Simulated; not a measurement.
# Racah parameters, Slater integrals and Hund coupling of the Cr d shell in a cubic model of CsCrCl₃

A DFT+U or multiplet calculation usually describes the repulsion in a d shell by a few numbers, as if the ion were a sphere. Here that economy is tested on the screened interactions of Cr in a model cell of CsCrCl₃, an ideal cubic perovskite relaxed without spin polarisation and not necessarily a known phase. Three elements fix the spherical model, which then predicts others. The first attempt at the Hund coupling contains an error, which is found and corrected further on.

## From the interaction to three integrals

Write each real d orbital as $R(r)f(\Omega)/\sqrt{4\pi}$, with the same $R$ for all five and $\langle f^2\rangle=1$, where $\langle\dots\rangle$ is the average over directions:

$$f_{xy}=\sqrt{15}\,xy,\quad f_{x^2-y^2}=\tfrac{\sqrt{15}}{2}(x^2-y^2),\quad f_{z^2}=\tfrac{\sqrt5}{2}(3z^2-1),$$

with $x^2+y^2+z^2=1$. The second approximation is that the interaction does not change when both electrons are rotated together about the nucleus:

$$W(\mathbf r_1,\mathbf r_2)=\sum_k w_k(r_1,r_2)P_k(\cos\theta_{12}).$$

The bare $1/r_{12}$ has this form, with $w_k\propto r_<^k/r_>^{k+1}$. A screened interaction may have it too, even if it is not a function of distance alone.

By the addition theorem, averaging $P_k(\cos\theta_{12})g(\Omega_2)$ over $\Omega_2$ gives $g_k(\Omega_1)/(2k+1)$, where $g_k$ is the part of $g$ with angular momentum $k$. Hence

$$J(m,m')=\sum_k\frac{F^k}{2k+1}\langle p_k^2\rangle,\quad p=f_mf_{m'},$$

$$F^k=\int\!\!\int R^2(r_1)R^2(r_2)\,w_k\,r_1^2r_2^2\,dr_1dr_2 .$$

A product of two d functions contains only $k=0,2,4$, and for different orbitals $p_0=0$. The averages needed follow from

$$\langle x^{2a}y^{2b}z^{2c}\rangle=\frac{(2a-1)!!(2b-1)!!(2c-1)!!}{(2a+2b+2c+1)!!},\quad(-1)!!=1 .$$

**$x^2-y^2$ with $xy$.** The product $p=\frac{15}{2}xy(x^2-y^2)$ is purely $k=4$, and $\langle p^2\rangle=\frac{225}{4}\cdot\frac{12}{945}=\frac57$. Thus $J=\frac{5}{63}F^4=\frac{35}{441}F^4\equiv C$.

**$z^2$ with $xy$.** Here $p=\frac{5\sqrt3}{2}(3z^2-1)xy$. Since $(7z^2-1)xy$ is purely $k=4$, $p_2=-\frac{10\sqrt3}{7}xy$ and $\langle p_2^2\rangle=\frac{20}{49}$. The total is $\langle p^2\rangle=\frac57$, leaving $\langle p_4^2\rangle=\frac{15}{49}$. Thus $J=\frac{4}{49}F^2+\frac{15}{441}F^4=4B+C$, with $B=\frac{F^2}{49}-\frac{5F^4}{441}$.

**$z^2$ with $x^2-y^2$.** A rotation by 45° about $z$ turns $xy$ into $x^2-y^2$ up to sign and leaves $z^2$ alone, so this is again $4B+C$.

**$xy$ with $xz$.** Now $p=15x^2yz$, $p_2=\frac{15}{7}yz$, $\langle p_2^2\rangle=\frac{15}{49}$ and $\langle p_4^2\rangle=\frac57-\frac{15}{49}=\frac{20}{49}$. Thus $J=\frac{3}{49}F^2+\frac{20}{441}F^4=3B+C$.

**The remaining pairs.** Referred to the $y$ axis, $z^2$ is a mixture of the two e$_g$ functions with weights ¼ and ¾, and the cross term vanishes by reflection. So $J(z^2,xz)=\frac14(4B+C)+\frac34C=B+C$, and likewise $J(x^2-y^2,xz)=\frac34(4B+C)+\frac14C=3B+C$. This step uses cubic symmetry only, so these elements cannot test sphericity.

**Direct elements.** For $f_{xy}^2=15x^2y^2$, the $k=0$ part is 1, the $k=2$ part is $-\frac{10}{7}P_2(z)$, and the total mean square is $\frac{15}{7}$. The mean squares for $k=0,2,4$ are therefore $1,\frac{20}{49},\frac{36}{49}$. For $z^2$, $f^2=1+\frac{10}{7}P_2+\frac{18}{7}P_4$ gives the same three. Rotations cover the other orbitals, so for all five

$$U(m,m)=F^0+\tfrac{4}{49}(F^2+F^4)=A+4B+3C,\quad A=F^0-\tfrac{F^4}{9}.$$

Finally, $(xy+xz)/\sqrt2$ is $xy$ rotated by 45° about $x$, so it has the same $U$. Expanding its self-interaction gives $U=\frac14(2U+2U'+4J)$, or $U'=U-2J$.

## The numbers

| quantity | symbol | value | unit | origin |
| --- | --- | --- | --- | --- |
| exchange element between x²−y² and xy | $J_{x^2-y^2,xy}$ | 0.284 | eV | computed [1] |
| exchange element between z² and xy | $J_{z^2,xy}$ | 0.493 | eV | computed [1] |
| direct element within one t₂g orbital | $U_{xy,xy}$ | 4.037 | eV | computed [1] |
| bare direct element within a t₂g orbital, a measure of its compactness | $V_{xy,xy}$ | 16.77 | eV | computed [1] |
| the same within an e_g orbital | $V_{z^2,z^2}$ | 16.05 | eV | computed [1] |

[1] Computed: unnamed code, constrained RPA on LDA, plane waves, PAW.

The exchange elements give

$$C=J_{x^2-y^2,xy}=0.284\ \text{eV},$$

$$B=\frac{J_{z^2,xy}-J_{x^2-y^2,xy}}{4}=\frac{0.493-0.284}{4}=0.0523\ \text{eV}.$$

The direct element then gives

$$A=U_{xy,xy}-4B-3C=4.037-4\times0.0523-3\times0.284=2.976\ \text{eV}.$$

Inverting the definitions,

$$F^4=\frac{441\,C}{35}=\frac{441\times0.284}{35}=3.58\ \text{eV},$$

$$F^2=49B+7C=49\times0.0523+7\times0.284=4.55\ \text{eV},$$

$$F^0=A+\frac{F^4}{9}=2.976+\frac{3.58}{9}=3.37\ \text{eV},\quad \frac{F^4}{F^2}=\frac{3.58}{4.55}=0.787 .$$

The predictions are

$$J_{xy,xz}=3B+C=3\times0.0523+0.284=0.441\ \text{eV},$$

$$J_{z^2,x^2-y^2}=4B+C=4\times0.0523+0.284=0.493\ \text{eV},$$

$$U'_{xy,xz}=U_{xy,xy}-2J_{xy,xz}=4.037-2\times0.441=3.155\ \text{eV},$$

$$U_{z^2,z^2}=A+4B+3C=2.976+4\times0.0523+3\times0.284=4.037\ \text{eV}.$$

There remains the Hund coupling $J_S$ for a DFT+U input. Kanamori's $J$ is the usual Hund coupling of a t$_{2g}$ shell, so we take

$$J_S=3B+C=3\times0.0523+0.284=0.441\ \text{eV}.$$

## The check that fails

A DFT+U program for the full d shell rebuilds the Slater integrals from its input through $F^2+F^4=14J_S$. The integrals above add up to 8.13 eV, but fourteen times 0.441 eV is only about 6 eV.

The fault is in the choice of average. Kanamori's $J$ belongs to pairs within t$_{2g}$, whereas the input $J_S$ is defined over the whole shell: $F^0-J_S$ is the mean of $U(m,m')-J(m,m')$ over different orbitals. The densities of the five orbitals add up to a sphere, so the mean of $U(m,m')$ over all 25 ordered pairs is $F^0$. Removing the five diagonal terms leaves a mean of $F^0-(F^2+F^4)/49$. The ten exchange elements have the mean $\frac52B+C=\frac{5}{98}(F^2+F^4)$. Therefore

$$J_S=\left(\frac{1}{49}+\frac{5}{98}\right)(F^2+F^4)=\frac{F^2+F^4}{14}=\frac{4.55+3.58}{14}=0.581\ \text{eV}.$$

This is 7/5 of the mean exchange. With the wrong value, multiplet splittings at a fixed $F^4/F^2$ would come out about a quarter too small. The matching $U$ of such an input is $F^0$, not $U_{xy,xy}$.

| quantity | this estimate | held against | unit | estimate less reference |
| --- | --- | --- | --- | --- |
| exchange between t₂g orbitals | 0.441 | 0.455 (a) | eV | −0.014 (−3.1 %) |
| exchange between e_g orbitals | 0.493 | 0.492 (a) | eV | +0.0010 (+0.2 %) |
| direct element between t₂g orbitals | 3.155 | 3.121 (a) | eV | +0.034 (+1.1 %) |
| direct element within an e_g orbital | 4.037 | 3.834 (a) | eV | +0.20 (+5.3 %) |

(a) Full calculation, as in [1].

## How spherical is the shell?

The references are further elements of the same constrained-RPA calculation, so the comparison tests the spherical relations and not the strength of the screening.

The e$_g$ exchange agrees within rounding. The largest miss in eV is the direct e$_g$ element, predicted 0.20 eV too high. The bare elements show the main cause. Bare $1/r_{12}$ is perfectly isotropic, so the ratio $V_{xy,xy}/V_{z^2,z^2}=1.045$ can come only from the orbitals: the e$_g$ functions point at the chlorines, mix more with them and are more spread out. Screening leaves both direct elements at nearly the same fraction of their bare values, roughly 24 %, so the difference between the orbitals accounts for most of the 5.3 %.

The t$_{2g}$ exchange is predicted 0.014 eV too low, the sign expected if t$_{2g}$ orbitals are more compact. Spread alone should also have lowered the e$_g$ exchange, which is not seen. Chlorine tails that alter the angular shape, or screening that has only cubic symmetry, may contribute; this is conjecture. The miss in the direct t$_{2g}$ element is mostly the same error, doubled by $U'=U-2J$.

Small misses in exchange weigh heavily on $B$. The e$_g$ and t$_{2g}$ reference exchanges should also differ by $B$, but they differ by 0.037 eV, some 30 % less than the value used. $F^4/F^2$ is therefore uncertain. It lies above the rough 0.6 of free 3d ions, and the smaller $B$, with $4B+C$ held, would raise it further. $J_S$ is safer: the t$_{2g}$ miss enters three of ten pairs and shifts it by only about 1 %.

So the shell obeys the spherical relations to about 5 % in the elements compared, but not in the finer quantity $B$.

## Range of validity

The relations need a localised d shell with nearly equal radial functions and nearly isotropic screening on one site. They contain no temperature and no ratio of interaction to bandwidth; heating or doping acts through the geometry, the orbitals and the screening. At energies near those of the screening excitations, the integrals become frequency dependent.

With stronger covalency, separate e$_g$ and t$_{2g}$ parameters of cubic symmetry take over, or Kanamori's form if only t$_{2g}$ is kept. In a distorted or chain structure, the full interaction matrix is needed. The values themselves belong to this non-magnetic, d-only model and its energy window; including the chlorine p orbitals would make the d functions more compact and require a new set.

Measured cost of this study's runs, whether or not they are used above (LDA, CsCrCl3, 5 atoms, cutoff 420 eV), all on 4 threads of Arm Neoverse V2, shared host:

| run | k-mesh | screening k-mesh | wall time |
| --- | --- | --- | --- |
| cell relaxation | 4×4×4 | – | 3.6 s |
| SCF and constrained RPA | 6×6×6 | 4×4×4 | 82 s |
